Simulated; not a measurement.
Records of electronic-structure calculations.

Simulated STM of Ru(0001)-(2x1)-Ce surface alloy. The cell holds 8 atoms: 7 Ru and 1 Ce. Cell: a = 5.400 Å, b = 2.700 Å, c = 24.643 Å, α = 90.0°, β = 90.0°, γ = 60.0°. Vacuum lies along c. The calculation used plane-wave DFT, PBE-D3(BJ), built-in PAW; Tersoff-Hamann images (and 1 further level or step), with cutoff 420 eV, 12×24×1 k-mesh, Fermi-Dirac occupations, smearing width 0.05 eV, surface Ru(0001)-(2x1)-Ce surface alloy, biases (-0.2, -0.7, -1.5, 0.2, 0.7, 1.5) V, heights (3.5) Å in one of its runs. The work function is 3.06 eV. The filled states, sample bias -0.2 V, setpoint the mean density at 3.5 Å are corrugation 0.17 Å, highest over Ru, the filled states, sample bias -0.7 V, setpoint the mean density at 3.5 Å are corrugation 0.16 Å, highest over Ru and the filled states, sample bias -1.5 V, setpoint the mean density at 3.5 Å are corrugation 0.18 Å, highest over Ru. The empty states, sample bias +0.2 V, setpoint the mean density at 3.5 Å are corrugation 0.28 Å, highest over Ru, the empty states, sample bias +0.7 V, setpoint the mean density at 3.5 Å are corrugation 0.36 Å, highest 1.3 Å off the nearest upper atom (Ce) and the empty states, sample bias +1.5 V, setpoint the mean density at 3.5 Å are corrugation 0.34 Å, highest 1.4 Å off the nearest upper atom (Ce). It took 4 runs, 2.3 min in all on 4 threads of AMD EPYC 9R45, shared host (the runs of this entry). The bright spots lie over Ru in the filled states and over Ru or, by bias and height, over a site between the upper atoms in the empty states, with corrugations from 0.16 to 0.36 Å. Between 3 and 5 Å the density falls as exp(−2κz) with κ from 0.68 to 1.00 Å⁻¹, so the current drops by a factor of 3.9 to 7.4 per ångström. This run has no spin polarisation, although Ce can carry a moment. The program's warnings: published levels not confirmed and xc potential rough in thin density. The in-plane cell was held at the value typed in, not relaxed. The main runs have no spin polarisation; a magnetic state could lie lower and would change these results. Spin-orbit coupling is left out, which matters for the bands of elements this heavy.

[Hosts, paths, dates, database ids (printed as entryN), source tags and the programs' standing remarks are cut or masked in the printed files.]
